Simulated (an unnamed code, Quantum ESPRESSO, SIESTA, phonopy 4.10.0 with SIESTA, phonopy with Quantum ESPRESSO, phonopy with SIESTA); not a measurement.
# Rb2Pt (P6/mmm): zone-centre modes from displaced atoms, part 2 of 2

Aim: the zone-centre modes of Rb2Pt (P6/mmm) from the forces on displaced atoms, in more than one program.

Quantum ESPRESSO 7.5; DFT PBE, scalar-relativistic, plane waves, SSSP efficiency pseudopotentials (first level; the others are named where they enter).

So far. Step 5 (Force constants by phonopy, Quantum ESPRESSO PBE (own …): The lowest optical mode at Γ is imaginary, 41i cm⁻¹. Step 6 (Displaced cells, SIESTA PBE DZP): The largest force components lie between 0.028 and 0.059 eV/Å.

The structure was built from a prototype and need not be the compound's stable phase.

## 7. From forces to phonons, SIESTA PBE DZP

Level of this step: DFT PBE, numerical atomic orbitals (DZP), PseudoDojo norm-conserving pseudopotentials converted to PSML (phonopy 4.10.0 with SIESTA).

phonons.py reads:

```python
import numpy as np
import phonopy

ph = phonopy.load('phonopy_disp.yaml', produce_fc=False, is_nac=False)
f = np.load('forces.npy')
ph.forces = f - f.mean(axis=1, keepdims=True)
ph.produce_force_constants()
ph.symmetrize_force_constants()
ph.run_qpoints([[0, 0, 0]])
print('THz', np.round(ph.qpoints.frequencies[0], 3))
ph.set_irreps([0, 0, 0], degeneracy_tolerance=0.05)
ph.show_irreps()
```

On the command line:

```console
$ python phonons.py
```

The log of the run:

```text
THz [-1.593 -0.     0.     0.     1.612  2.121  2.121  4.217  4.217]

-------------------------------
  Irreducible representations
-------------------------------
q-point: [0. 0. 0.]
Point group: 6/mmm
Point group at q-point: 6/mmm

Original rotation matrices:

     1         2         3         4         5         6
 --------  --------  --------  --------  --------  --------
  1  0  0  -1  0  0   1 -1  0  -1  1  0   0 -1  0   0  1  0
  0  1  0   0 -1  0   1  0  0  -1  0  0   1 -1  0  -1  1  0
  0  0  1   0  0 -1   0  0  1   0  0 -1   0  0  1   0  0 -1

     7         8         9        10        11        12
 --------  --------  --------  --------  --------  --------
 -1  0  0   1  0  0  -1  1  0   1 -1  0   0  1  0   0 -1  0
  0 -1  0   0  1  0  -1  0  0   1  0  0  -1  1  0   1 -1  0
  0  0  1   0  0 -1   0  0  1   0  0 -1   0  0  1   0  0 -1

    13        14        15        16        17        18
 --------  --------  --------  --------  --------  --------
  0 -1  0   0  1  0  -1  0  0   1  0  0  -1  1  0   1 -1  0
 -1  0  0   1  0  0  -1  1  0   1 -1  0   0  1  0   0 -1  0
  0  0 -1   0  0  1   0  0 -1   0  0  1   0  0 -1   0  0  1

    19        20        21        22        23        24
 --------  --------  --------  --------  --------  --------
  0  1  0   0 -1  0   1  0  0  -1  0  0   1 -1  0  -1  1  0
  1  0  0  -1  0  0   1 -1  0  -1  1  0   0 -1  0   0  1  0
  0  0 -1   0  0  1   0  0 -1   0  0  1   0  0 -1   0  0  1

Transformation matrix:

 1.000  0.000  0.000
 0.000  1.000  0.000
 0.000  0.000  1.000

Rotation matrices after transformation matrix:

     E         i        C6        S3        C3        S6
 --------  --------  --------  --------  --------  --------
  1  0  0  -1  0  0   1 -1  0  -1  1  0   0 -1  0   0  1  0
  0  1  0   0 -1  0   1  0  0  -1  0  0   1 -1  0  -1  1  0
  0  0  1   0  0 -1   0  0  1   0  0 -1   0  0  1   0  0 -1

    C2        sgh       C3        S6        C6        S3
 --------  --------  --------  --------  --------  --------
 -1  0  0   1  0  0  -1  1  0   1 -1  0   0  1  0   0 -1  0
  0 -1  0   0  1  0  -1  0  0   1  0  0  -1  1  0   1 -1  0
  0  0  1   0  0 -1   0  0  1   0  0 -1   0  0  1   0  0 -1

   C2''       sgv       C2'       sgd      C2''       sgv
 --------  --------  --------  --------  --------  --------
  0 -1  0   0  1  0  -1  0  0   1  0  0  -1  1  0   1 -1  0
 -1  0  0   1  0  0  -1  1  0   1 -1  0   0  1  0   0 -1  0
  0  0 -1   0  0  1   0  0 -1   0  0  1   0  0 -1   0  0  1

    C2'       sgd      C2''       sgv       C2'       sgd
 --------  --------  --------  --------  --------  --------
  0  1  0   0 -1  0   1  0  0  -1  0  0   1 -1  0  -1  1  0
  1  0  0  -1  0  0   1 -1  0  -1  1  0   0 -1  0   0  1  0
  0  0 -1   0  0  1   0  0 -1   0  0  1   0  0 -1   0  0  1

Character table:

  1 (  -1.593): B1g
    ( 1,   0.0) ( 1,   0.0) ( 1, 180.0) ( 1, 180.0) ( 1,   0.0) ( 1,   0.0)
    ( 1, 180.0) ( 1, 180.0) ( 1,   0.0) ( 1,   0.0) ( 1, 180.0) ( 1, 180.0)
    ( 1, 180.0) ( 1, 180.0) ( 1,   0.0) ( 1,   0.0) ( 1, 180.0) ( 1, 180.0)
    ( 1,   0.0) ( 1,   0.0) ( 1, 180.0) ( 1, 180.0) ( 1,   0.0) ( 1,   0.0)

  2 (  -0.000): Not found. Try adjusting tolerance value in IRREPS.
    ( 3,   0.0) ( 3, 180.0) ( 2,   0.0) ( 2, 180.0) ( 0,   0.0) ( 0,   0.0)
    ( 1, 180.0) ( 1,   0.0) ( 0,   0.0) ( 0,   0.0) ( 2,   0.0) ( 2, 180.0)
    ( 1, 180.0) ( 1,   0.0) ( 1, 180.0) ( 1,   0.0) ( 1, 180.0) ( 1,   0.0)
    ( 1, 180.0) ( 1,   0.0) ( 1, 180.0) ( 1,   0.0) ( 1, 180.0) ( 1,   0.0)

  5 (   1.612): A2u
    ( 1,   0.0) ( 1, 180.0) ( 1,   0.0) ( 1, 180.0) ( 1,   0.0) ( 1, 180.0)
    ( 1,   0.0) ( 1, 180.0) ( 1,   0.0) ( 1, 180.0) ( 1,   0.0) ( 1, 180.0)
    ( 1, 180.0) ( 1,   0.0) ( 1, 180.0) ( 1,   0.0) ( 1, 180.0) ( 1,   0.0)
    ( 1, 180.0) ( 1,   0.0) ( 1, 180.0) ( 1,   0.0) ( 1, 180.0) ( 1,   0.0)

  6 (   2.121): E1u
    ( 2,   0.0) ( 2, 180.0) ( 1,   0.0) ( 1, 180.0) ( 1, 180.0) ( 1,   0.0)
    ( 2, 180.0) ( 2,   0.0) ( 1, 180.0) ( 1,   0.0) ( 1,   0.0) ( 1, 180.0)
    ( 0,   0.0) ( 0,   0.0) ( 0,   0.0) ( 0,   0.0) ( 0,   0.0) ( 0,   0.0)
    ( 0,   0.0) ( 0,   0.0) ( 0,   0.0) ( 0,   0.0) ( 0,   0.0) ( 0,   0.0)

  8 (   4.217): E2g
    ( 2,   0.0) ( 2,   0.0) ( 1, 180.0) ( 1, 180.0) ( 1, 180.0) ( 1, 180.0)
    ( 2,   0.0) ( 2,   0.0) ( 1, 180.0) ( 1, 180.0) ( 1, 180.0) ( 1, 180.0)
    ( 0,   0.0) ( 0,   0.0) ( 0,   0.0) ( 0,   0.0) ( 0,   0.0) ( 0,   0.0)
    ( 0,   0.0) ( 0,   0.0) ( 0,   0.0) ( 0,   0.0) ( 0,   0.0) ( 0,   0.0)
```

Numbers from this step:

| Property | Result |
| --- | --- |
| highest optical zone-centre mode (no LO-TO term) | 140.7 cm⁻¹ |
| lowest optical zone-centre mode | -53.14 cm⁻¹ |

No LO-TO term; unit eigenvectors of the mass-weighted matrix. The modes at Γ (shares of kinetic energy by element, %) (negative means imaginary):

| mode | frequency (cm⁻¹) | Rb % | Pt % |
| --- | --- | --- | --- |
| 1 | -53.1 | 100 | 0 |
| 2 | 0.0 | 47 | 53 |
| 3 | 0.0 | 47 | 53 |
| 4 | 0.0 | 47 | 53 |
| 5 | 53.8 | 53 | 47 |
| 6 | 70.8 | 53 | 47 |
| 7 | 70.8 | 53 | 47 |
| 8 | 140.7 | 100 | 0 |
| 9 | 140.7 | 100 | 0 |

Displacements in mode 1 (-53.1 cm⁻¹), the largest set to 1:
```
Rb1  0.00  0.00 -1.00
Rb2  0.00  0.00  1.00
Pt3  0.00  0.00  0.00
```

Displacements in mode 6 (70.8 cm⁻¹), the largest set to 1:
```
Rb1 -1.00  0.00  0.00
Rb2 -1.00  0.00  0.00
Pt3  0.88  0.00  0.00
```

The highest optical mode goes from 122 cm⁻¹ in the first level to 141 cm⁻¹ in the same cell.

## 8. Side by side: Quantum ESPRESSO PBE SSSP efficiency 45 (own cell) and SIESTA PBE DZP

Modes are matched by rank at each shared wavevector, so modes of unlike symmetry can be paired where their order differs.

Numbers from this step:

| Property | Result |
| --- | --- |
| root-mean-square difference | 19.67 cm⁻¹ |
| largest difference | 26.5 cm⁻¹ |

Mode numbers are those of the first run; the acoustic modes at Γ are left out. Frequencies side by side, by row:

| q (reciprocal lattice) | mode | Quantum ESPRESSO PBE SSSP efficiency 45 (own cell) (cm⁻¹) | SIESTA PBE DZP (cm⁻¹) |
| --- | --- | --- | --- |
| 0 0 0 | 1 | -41.08 | -53.14 |
| 0 0 0 | 5 | 44.26 | 53.75 |
| 0 0 0 | 6 | 44.26 | 70.76 |
| 0 0 0 | 7 | 44.57 | 70.76 |
| 0 0 0 | 8 | 122 | 140.7 |
| 0 0 0 | 9 | 122 | 140.7 |

The largest difference on the solved modes is 26.5 cm⁻¹, 22 % of the first level's highest frequency, between 44 and 71 cm⁻¹ as paired by rank.

## 9. Forces on displaced atoms: too few iterations

One setting is spoiled on purpose, to see what the program and the frequencies make of it.

This step: DFT PBE, scalar-relativistic, plane waves, SSSP efficiency pseudopotentials (Quantum ESPRESSO 7.5).

forces.py reads:

```python
import os
import numpy as np
from ase.io import read, write
from ase.calculators.espresso import Espresso, EspressoProfile
from glob import glob

def calculator(label):
    return Espresso(profile=EspressoProfile(command='mpirun -n 4 pw.x -nk 4', pseudo_dir=os.path.abspath('pseudo')), directory=label,
                    pseudopotentials={'Rb': 'Rb.upf', 'Pt': 'Pt.upf'}, kpts=(9, 9, 12),
                    input_data=dict(ecutwfc=45.0, ecutrho=360.0, occupations='smearing', smearing='fd', degauss=0.00735, conv_thr=1e-10,
                                    mixing_beta=0.7, electron_maxstep=4, tprnfor=True, tstress=False, disk_io='none'))

forces = []
for name in sorted(glob('POSCAR-*')):
    atoms = read(name, format='vasp')
    atoms.calc = calculator(name.replace('POSCAR', 'disp'))
    forces.append(atoms.get_forces())
    print(name, 'energy', round(atoms.get_potential_energy(), 6), 'eV  largest force', round(float(abs(forces[-1]).max()), 5), 'eV/A', flush=True)
np.save('forces.npy', np.array(forces))
```

POSCAR reads:

```
Rb Pt
 1.0000000000000000
     5.6093463032191648    0.0000000000000000    0.0000000000000000
    -2.8046731266095812    4.8578364116458808    0.0000000000000000
     0.0000000000000000    0.0000000000000000    3.6084539000000002
 Rb  Pt 
   2   1
Direct
  0.3333333333333334  0.6666666666666666  0.5000000000000000
  0.6666666666666667  0.3333333333333333  0.5000000000000000
  0.0000000000000000  0.0000000000000000  0.0000000000000000
```

displace.py reads:

```python
import phonopy
from phonopy.interface.calculator import read_crystal_structure, write_supercells_with_displacements

cell, info = read_crystal_structure('POSCAR', interface_mode='vasp')
ph = phonopy.Phonopy(cell, supercell_matrix=[1, 1, 1], primitive_matrix='P')
ph.generate_displacements(distance=0.02)
write_supercells_with_displacements('vasp', ph.supercell, ph.supercells_with_displacements)
ph.save('phonopy_disp.yaml')
print(len(ph.supercells_with_displacements), 'displaced supercells of', len(ph.supercell), 'atoms')
```

On the command line:

```console
$ python displace.py
$ python forces.py
```

The log of the run:

```text
AssertionError
```

The run stopped without converging: “AssertionError”.

The fault: too few iterations.

The loop was cut before its tolerance; more steps or better mixing are needed.

## 10. All levels side by side

Results are set side by side.

Optical modes at the zone centre, no LO-TO term. Levels:

| level | volume (Å³/atom) | highest (cm⁻¹) | median (cm⁻¹) | lowest optical (cm⁻¹) | imaginary modes |
| --- | --- | --- | --- | --- | --- |
| Quantum ESPRESSO PBE SSSP efficiency 45 (own cell) | 32.78 | 122 | 44.4 | -41.1 | 1 |
| SIESTA PBE DZP | 32.78 | 140.7 | 70.8 | -53.1 | 1 |

The highest mode spans 122.0 to 140.7 cm⁻¹ over the rows.

## 11. Summary of results

- space group after relaxation: P6/mmm
- highest and lowest optical mode, Quantum ESPRESSO PBE SSSP efficiency 45 (own cell): 122 and -41 cm⁻¹
- highest and lowest optical mode, SIESTA PBE DZP: 141 and -53 cm⁻¹
- highest optical zone-centre mode (no LO-TO term) (first level): 122.0 cm⁻¹

**Reading.** With Quantum ESPRESSO PBE the optical modes of Rb2Pt at the zone centre run from 41i to 122 cm⁻¹, so the structure is a saddle point at this level. In the first level's cell, SIESTA PBE DZP misses Quantum ESPRESSO PBE SSSP efficiency 45 by 16 % of its highest frequency (root mean square). Imaginary modes count as negative numbers here; near zero a small change of the force constants moves a frequency far, so these shares overstate differences in soft modes and another measure could rank the levels otherwise. Where modes are paired by rank, a crossing of modes can hide larger changes than these shares show. Every level has imaginary modes at the zone centre, so this structure is a saddle point. These are harmonic frequencies at zero temperature: anharmonic shifts and linewidths and thermal expansion are left out. Spin-orbit coupling is left out, which can matter for the heavy elements here. In a metal the frequencies hang on the k mesh and the smearing, most of all near Kohn anomalies. The structure is a hypothetical one, built on a prototype. The electrons are smeared by 0.1 eV in the forces, which acts like an electron temperature; in a metal or semimetal, modes can move by several per cent with it and with the k mesh.

[Host names and launcher messages were left out of these logs when they were recorded.]

[Logs are printed without paths, hosts, clocks, repeated set-up lines and the standing remarks that a program may print on its own settings, such as how far it seeks lower states.]

[Hosts, paths, dates, database ids (printed as entryN), source tags and the programs' standing remarks are cut or masked in the printed files.]
